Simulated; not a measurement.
# Au(111) / 5.0 Å / 1 layer Ag(111) / 4.5 Å / Au(111) under bias

How does Au(111) / 5.0 Å / 1 layer Ag(111) / 4.5 Å / Au(111) conduct as the bias rises, and where does the voltage fall?

Calculated with an electronic-structure code; plane-wave DFT, PBE, PAW files; density and current solved under bias between two reservoirs (Landauer), atoms on ideal sites.

## 1. Set-up

The cell holds 23 atoms: 22 Au and 1 Ag. Cell: a = 2.884 Å, b = 2.884 Å, c = 70.592 Å, α = 90.0°, β = 90.0°, γ = 120.0°. It derives from Au and Ag. Regions: left lead, 11 atoms (11 Au); right lead, 11 atoms (11 Au); film, 1 atom (1 Ag). Vacuum lies along c.

## 2. With a voltage probe of 50 meV

The density is solved on a 8×8 mesh with one point along the slab's normal, since vacuum closes the cell; the transmission takes a finer 14×14 mesh, because tunnelling weighs small parts of the zone. The current is taken at 300 K, and the energy step of 0.036 eV resolves that Fermi function; the density is filled with the wider smearing of 0.1 eV, which the coarser mesh needs. The outer part of each lead acts as a reservoir. The middle film gets a voltage probe: a level width of 0.05 eV and a Fermi level of its own, at which no net current enters it.

Contents of input.yaml:

```yaml
crystal:
  lattice:
    - [2.8837582304, 0.0, 0.0]
    - [-1.4418791152, 2.4974078859, 0.0]
    - [0.0, 0.0, 70.5915747065]
  atoms:
    - { symbol: Au, position: [0.0, 0.0, 0.0991619755] }
    - { symbol: Au, position: [0.3333333333, 0.6666666667, 0.1325169296] }
    - { symbol: Au, position: [0.6666666667, 0.3333333333, 0.1658718837] }
    - { symbol: Au, position: [0.0, 0.0, 0.1992268378] }
    - { symbol: Au, position: [0.3333333333, 0.6666666667, 0.2325817919] }
    - { symbol: Au, position: [0.6666666667, 0.3333333333, 0.2659367461] }
    - { symbol: Au, position: [0.0, 0.0, 0.2992917002] }
    - { symbol: Au, position: [0.3333333333, 0.6666666667, 0.3326466543] }
    - { symbol: Au, position: [0.6666666667, 0.3333333333, 0.3660016084] }
    - { symbol: Au, position: [0.0, 0.0, 0.3993565625] }
    - { symbol: Au, position: [0.3333333333, 0.6666666667, 0.4327115166] }
    - { symbol: Ag, position: [0.6666666667, 0.3333333333, 0.5035414991] }
    - { symbol: Au, position: [0.0, 0.0, 0.5672884834] }
    - { symbol: Au, position: [0.3333333333, 0.6666666667, 0.6006434375] }
    - { symbol: Au, position: [0.6666666667, 0.3333333333, 0.6339983916] }
    - { symbol: Au, position: [0.0, 0.0, 0.6673533457] }
    - { symbol: Au, position: [0.3333333333, 0.6666666667, 0.7007082998] }
    - { symbol: Au, position: [0.6666666667, 0.3333333333, 0.7340632539] }
    - { symbol: Au, position: [0.0, 0.0, 0.7674182081] }
    - { symbol: Au, position: [0.3333333333, 0.6666666667, 0.8007731622] }
    - { symbol: Au, position: [0.6666666667, 0.3333333333, 0.8341281163] }
    - { symbol: Au, position: [0.0, 0.0, 0.8674830704] }
    - { symbol: Au, position: [0.3333333333, 0.6666666667, 0.9008380245] }
kpoints:
  mp_grid: { grid: [8, 8, 1] }
hamiltonian:
  xc: pbe
scf:
  occupations: { method: fermi_dirac, width: 0.1 }
  max_iter: 80
output:
  current_voltage:
    leads: [[4, 5], [16, 17]]
    bias: [0.5]
    kmesh: [14, 14]
    de: 0.036
    electrode_ends: [10, 12]
    voltage_probe: { sites: [11, 11], broadening: 0.05 }
  write_potential: true
  write_density: true
  volumetric_format: npy
```

Run with:

```bash
dft run input.yaml --threads 4 --pin off --max-ram 15360MiB --backend cpu --events-out ev --progress --plain --runs-dir out
```

Numbers of over 12 decimals in the logs are rounded to 6 here.

Log:

```text
Engine: dft, aarch64-unknown-linux-gnu
Pseudopotentials: kind: paw
Pseudopotential: Au, paw, valence charge 19, recommended cutoff 420 eV (normal), Au.paw
Pseudopotential: Ag, paw, valence charge 19, recommended cutoff 420 eV (normal), Ag.paw
Functional definition: PBE
  parameter kappa = 0.804
  parameter beta = 0.066725
  exchange = pbe_x(kappa = kappa, mu = beta*pi^2/3)
  correlation = pbe_c(beta = beta)
Crystal: 23 atoms, lattice volume = 508.395 Å³
Basis set: ecut = 420 eV, 9931 PW (Γ)
Bands: 263, of which v1, the nominal top of the filled ones, is band 219 counted from 1 (218 counted from 0)
Symmetry: 6 space group operations
Space group: P3m1 (ITA 156), of the structure as read, at distance tolerance 8.0e-5 Å
k-points: 10 of 64 (time reversal used)
Non-local potential: Au, projectors of the file, l = 0: 3, l = 1: 2, l = 2: 2, l = 3: 1
Non-local potential: Ag, projectors of the file, l = 0: 3, l = 1: 2, l = 2: 2, l = 3: 1
PAW form: soft (Blöchl's): semilocal exchange-correlation on the pseudo side does not see the compensation charge
PAW one-centre angular grid: Au, 590 points (default); XC on 64 Gauss nodes
PAW one-centre angular grid: Ag, 590 points (default); XC on 64 Gauss nodes
Initial density: superposition of atomic densities (neutral atoms: chi_scale 0, normalization atom), corrected by the library's trained network
Initial wavefunctions: pseudopotential atomic-orbital guess
Functional: x = pbe(κ = 0.804, μ = 0.219515), c = pbe(β = 0.066725)
SCF iter   1: F=—  HF=-296873.421049 eV  |F-HF|=—  |Δ(HF+E_count)|=         —  Δρ=4.48e-3  dr2=1.98e1  ethr=1.77e-3  ⟨swp⟩=5.8  Hψ=9641  notcnv=0  defer=186
preconditioner: auto → LDOS  [metal: Δε(μ)=0.088 eV  Ē_g=10.186 eV  σ=0.100 eV  W_gap=0.21  n_scr=172 (ndim 8)  ℏωp=26.2 eV  f_vac=0.209  D(μ)=9.59/eV (n_scr^D=40)  β→1.0]
SCF iter   2: F=—  HF=-296873.341080 eV  |F-HF|=—  |Δ(HF+E_count)|=   8.00e-2  Δρ=2.40e-3  dr2=2.10e-1  ethr=1.77e-3  ⟨swp⟩=1.3  Hψ=3049  notcnv=0  defer=211
SCF iter   3: F=—  HF=-296873.324125 eV  |F-HF|=—  |Δ(HF+E_count)|=   1.70e-2  Δρ=9.52e-4  dr2=2.54e-2  ethr=4.80e-5  ⟨swp⟩=2.4  Hψ=3866  notcnv=0  defer=220
SCF iter   4: F=—  HF=-296873.321202 eV  |F-HF|=—  |Δ(HF+E_count)|=   2.92e-3  Δρ=2.10e-4  dr2=1.42e-3  ethr=5.82e-6  ⟨swp⟩=2.3  Hψ=3673  notcnv=0  defer=220
SCF iter   5: F=—  HF=-296873.321121 eV  |F-HF|=—  |Δ(HF+E_count)|=   8.12e-5  Δρ=7.63e-5  dr2=1.73e-4  ethr=3.26e-7  ⟨swp⟩=2.3  Hψ=3685  notcnv=0  defer=220
SCF iter   6: F=—  HF=-296873.321107 eV  |F-HF|=—  |Δ(HF+E_count)|=   1.40e-5  Δρ=2.90e-5  dr2=2.21e-5  ethr=3.96e-8  ⟨swp⟩=2.1  Hψ=3399  notcnv=0  defer=220
SCF iter   7: F=—  HF=-296873.321548 eV  |F-HF|=—  |Δ(HF+E_count)|=   4.41e-4  Δρ=8.56e-6  dr2=1.13e-6  ethr=5.05e-9  ⟨swp⟩=2.0  Hψ=3727  notcnv=0  defer=218
SCF iter   8: F=—  HF=-296873.321548 eV  |F-HF|=—  |Δ(HF+E_count)|=   3.27e-8  Δρ=2.79e-6  dr2=1.33e-7  ethr=2.29e-11  ⟨swp⟩=15.3  Hψ=12499  notcnv=0
SCF iter   9: F=-296873.321548 eV  HF=-296873.321548 eV  |F-HF|=4.25e-9  |Δ(HF+E_count)|=   4.37e-9  Δρ=6.86e-7  dr2=7.10e-9  ethr=2.29e-11  ⟨swp⟩=3.5  Hψ=5547  notcnv=0
SCF 1 converged in 9 iterations: F = -296873.321548 eV  dr2 = 7.10e-9
  greatest PAW one-centre occupation: 1.000 electrons in one spin orbital (limit 2), on the Ag atom at site 11 (counted from 0), in its partial waves of l = 0
bias +0 V, iteration  1: dr2 9.62e-2 eV, mean Fermi level 14.6195 eV
bias +0 V, iteration  2: dr2 3.25e-3 eV, mean Fermi level 14.6119 eV
bias +0 V, iteration  3: dr2 3.12e-4 eV, mean Fermi level 14.6171 eV
bias +0 V, iteration  4: dr2 1.60e-5 eV, mean Fermi level 14.6162 eV
bias +0 V, iteration  5: dr2 9.35e-7 eV, mean Fermi level 14.6166 eV
bias +0 V, iteration  6: dr2 9.56e-8 eV, mean Fermi level 14.6167 eV
transmission: 94 of 912 steps passed
transmission: 185 of 912 steps passed
[...]
transmission: 912 of 912 steps passed
bias +0.5 V, iteration  1: dr2 1.27e2 eV, mean Fermi level 14.6457 eV
bias +0.5 V, iteration  2: dr2 1.46e1 eV, mean Fermi level 14.6218 eV
bias +0.5 V, iteration  3: dr2 2.75e-1 eV, mean Fermi level 14.6243 eV
bias +0.5 V, iteration  4: dr2 1.34e-3 eV, mean Fermi level 14.6251 eV
bias +0.5 V, iteration  5: dr2 8.15e-5 eV, mean Fermi level 14.6246 eV
bias +0.5 V, iteration  6: dr2 1.04e-5 eV, mean Fermi level 14.6246 eV
bias +0.5 V, iteration  7: dr2 1.22e-6 eV, mean Fermi level 14.6246 eV
bias +0.5 V, iteration  8: dr2 1.15e-7 eV, mean Fermi level 14.6246 eV
bias +0.5 V, iteration  9: dr2 1.27e-8 eV, mean Fermi level 14.6246 eV
transmission: 101 of 1008 steps passed
transmission: 203 of 1008 steps passed
[...]
transmission: 1008 of 1008 steps passed
bias +0.5 V, iteration  1: dr2 5.28e-3 eV, mean Fermi level 14.6260 eV
bias +0.5 V, iteration  2: dr2 1.94e-3 eV, mean Fermi level 14.6261 eV
bias +0.5 V, iteration  3: dr2 1.27e-4 eV, mean Fermi level 14.6269 eV
bias +0.5 V, iteration  4: dr2 1.49e-6 eV, mean Fermi level 14.6269 eV
bias +0.5 V, iteration  5: dr2 9.25e-8 eV, mean Fermi level 14.6268 eV
transmission: 101 of 1008 steps passed
transmission: 203 of 1008 steps passed
[...]
transmission: 1008 of 1008 steps passed
bias +0.5 V, iteration  1: dr2 1.77e-3 eV, mean Fermi level 14.6260 eV
bias +0.5 V, iteration  2: dr2 2.95e-4 eV, mean Fermi level 14.6258 eV
bias +0.5 V, iteration  3: dr2 9.10e-6 eV, mean Fermi level 14.6256 eV
bias +0.5 V, iteration  4: dr2 2.23e-7 eV, mean Fermi level 14.6256 eV
bias +0.5 V, iteration  5: dr2 2.41e-8 eV, mean Fermi level 14.6256 eV
transmission: 101 of 1008 steps passed
transmission: 203 of 1008 steps passed
[...]
transmission: 1008 of 1008 steps passed
WARN: The output density's exchange-correlation potential varies sharply where the density is thin. Do not read a vacuum level from v_tot or v_xc, or from such a field of the output density. On a cell that repeats whose density bears no net charge and no dipole along the vacuum's axis use v_es (v_loc + v_h of the components); under efield.dipole_correction with no amplitude use v_es + v_field, which holds any externa [...]
SCF converged after 9 iterations
Free energy (F): -296873.321548 eV
Harris-Foulkes:  -296873.321548 eV  (|F-HF|=4.25e-9)
Internal energy: -296873.027176 eV  (E = F + TS)
E sigma→0 (E₀):  -296873.174362 eV
Entropy (-TS):   -0.294372 eV (-12.799 meV/atom)
Fermi energy:    14.606611 eV
--- Per-component energies (eV) ---
  E_band       = -7311.575113
  E_kinetic    = 13839.149299
  E_local      = -614446.048485  (includes V_loc(G=0)·N_el)
  E_nonlocal   = 1714.604820
  E_hartree    = 303119.793834
  E_xc         = -5201.402907
  E_vxc        = -6290.346531  (∫ρ·V_xc dr)
  E_paw        = -217451.687361  (= ΣΔE_a)
  E_vpaw       = -8368.506415  (= ΣTr[D̂ρ^β])
  E_aug_tail   = 0.032976  (compensation charges beyond the density's cutoff)
  E_ewald      = 221552.530648
  E_smearing   = -0.294372  (= −TS)
  E_closure    = 0.000000  (closes the sum)
  Σ components = -296873.321548   (vs F -296873.321548, Δ=0.00e0)
--- Band table (eV; the first three rows and the last of 10) ---
  k-point 0: bands = [... 215 lower, 12.4005, 12.4013, 12.4013, 12.5477, 12.5477, 12.5484, 12.5484, 12.6246, ... 40 higher]
  k-point 1: bands = [... 215 lower, 12.4204, 12.4212, 12.4345, 12.5723, 12.5729, 12.6544, 12.6548, 12.8868, ... 40 higher]
  k-point 2: bands = [... 215 lower, 12.6201, 12.6207, 12.7160, 12.7163, 12.8298, 13.2350, 13.2592, 13.9619, ... 40 higher]
  k-point 9: bands = [... 215 lower, 16.9769, 16.9776, 17.0499, 17.0508, 17.3952, 17.3965, 17.4862, 17.4880, ... 40 higher]
--- Current–voltage curve ---
  leads      : [4, 5] from 7.00 to 30.55 and [16, 17] from 40.05 to 63.59 Å, reservoirs outside 21.98 and 48.61
  electrodes : end at 30.55 and 40.05 Å
  density    : 278 bands, filled at a thermal energy of 1.000e-1 eV; current at 300 K
  bias (V)   current (A)   every other point   every other energy   edges, levels   drop (V)   electrons moved   misfit (meV)   iterations
        +0      0.0000e0            0.0000e0             0.0000e0        0.0000e0     +0.000            0.00e0           47.5   6
      +0.5     2.2605e-7           2.0919e-7            2.2616e-7      3.5558e-16     +0.494           6.32e-3           48.1   19
  At 0 V the conductance is 3.7940e-7 S, 5.2681e12 S/m².
```

Wall time 8.2 min (4 threads of Arm Neoverse V1, shared host); peak memory 3.4 GiB.

In the SCF lines HF is the Harris–Foulkes energy and dr2 the Hartree energy of the density residual, in eV; the loop may stop once dr2 is under the threshold and the program's other checks hold. Hψ counts applications of the Hamiltonian.

This step gave:

```yaml
free_energy: -296873.3215 eV
energy_at_zero_smearing: -296873.1744 eV
fermi_energy: 14.61 eV
conductance_at_0_v: 5.27e12 S/m²
conductance_at_0_v_per_cell: 0.004897 G₀
current_at_0p5_v: 2.26e-7 A
voltage_drop_at_0p5_v: 0.4940 V
cell_area: 7.202 Å²
i_v_at_the_lowest_positive_bias_per_cell: 0.005835 G₀
```

Cell area 7.202 Å². Current through one cell, I against bias:

| bias (V) | current through one cell, I (nA) |
| --- | --- |
| 0.000 | 0 |
| 0.500 | 226 |

Curves for up to five of the biases; the window between the two Fermi levels is ±V/2. The transmission per spin, zone mean by energy, zero at the mean Fermi level; read off at these points:

| energy (eV) | 0 V | 0.5 V |
| --- | --- | --- |
| -0.540 | - | 0.00369 |
| -0.504 | - | 0.00352 |
| -0.432 | - | 0.00358 |
| -0.396 | - | 0.00372 |
| -0.324 | - | 0.00599 |
| -0.288 | 0.00422 | 0.00565 |
| -0.216 | 0.00615 | 0.00357 |
| -0.180 | 0.00669 | 0.00311 |
| -0.144 | 0.00547 | 0.00287 |
| -0.072 | 0.00358 | 0.00273 |
| -0.036 | 0.00321 | 0.00275 |
| 0.000 | 0.00303 | 0.00282 |
| 0.036 | 0.00296 | 0.00293 |
| 0.072 | 0.00296 | 0.00309 |
| 0.144 | 0.00311 | 0.00359 |
| 0.180 | 0.00326 | 0.00400 |
| 0.216 | 0.00345 | 0.00460 |
| 0.288 | 0.00408 | 0.00716 |
| 0.324 | - | 0.00985 |
| 0.396 | - | 0.0157 |
| 0.432 | - | 0.0150 |
| 0.504 | - | 0.0111 |
| 0.540 | - | 0.00972 |

Table of open channels of the leads at 0 V, zone mean by energy, zero at the Fermi level:

| energy (eV) | channels left | channels right |
| --- | --- | --- |
| -0.288 | 0.781 | 0.781 |
| -0.252 | 0.842 | 0.842 |
| -0.216 | 0.842 | 0.842 |
| -0.180 | 0.842 | 0.842 |
| -0.144 | 0.811 | 0.811 |
| -0.108 | 0.811 | 0.811 |
| -0.072 | 0.811 | 0.811 |
| -0.036 | 0.811 | 0.811 |
| 0.000 | 0.811 | 0.811 |
| 0.036 | 0.811 | 0.811 |
| 0.072 | 0.811 | 0.811 |
| 0.108 | 0.811 | 0.811 |
| 0.144 | 0.811 | 0.811 |
| 0.180 | 0.811 | 0.811 |
| 0.216 | 0.811 | 0.811 |
| 0.252 | 0.811 | 0.811 |
| 0.288 | 0.811 | 0.811 |

The Hartree potential energy less that at 0 V, planar mean, 0.5 V by z:

z (Å), Hartree potential energy less that at 0 V, planar mean, 0.5 V (eV) and a bar from the least value:
```
      0.0      0.005 ###############
      2.5      0.119 ######################
      5.0      0.229 ############################
      7.5      0.256 ##############################
     10.0      0.258 ##############################
     12.5      0.258 ##############################
     15.0      0.257 ##############################
     17.5      0.256 ##############################
     20.0      0.255 ##############################
     22.5      0.255 ##############################
     25.0      0.256 ##############################
     27.5      0.257 ##############################
     30.0      0.250 ##############################
     32.5      0.148 #######################
     35.0     -0.133 ######
     37.5     -0.161 #####
     40.0     -0.237 
     42.5     -0.240 
     45.0     -0.239 
     47.5     -0.239 
     50.0     -0.238 
     52.5     -0.238 
     55.0     -0.239 
     57.5     -0.240 
     60.0     -0.240 
     62.5     -0.238 
     65.0     -0.232 
     67.5     -0.136 ######
     70.0     -0.022 #############
```

The biased cycles converged, and the potential of a lead differs from one period to the next by at most 48 meV, within some hundredths of an eV as wanted.

By hand: at 0.5 V the transmission averages 0.00324 per spin between −V/2 and V/2, so I ≈ G0 T V = 7.748×10⁻⁵ S × 0.00324 × 0.5 V = 1.3e-7 A, against 2.3e-7 A from the program's sum. The listed transmission is the coherent part alone; the rest of the current passes by way of the voltage probe.

(Part 1 of 2 ends here.)

[Logs are printed without paths, hosts, clocks, repeated set-up lines and the standing remarks that a program may print on its own settings, such as how far it seeks lower states.]

[Hosts, paths, dates, database ids (printed as entryN), source tags and the programs' standing remarks are cut or masked in the printed files.]
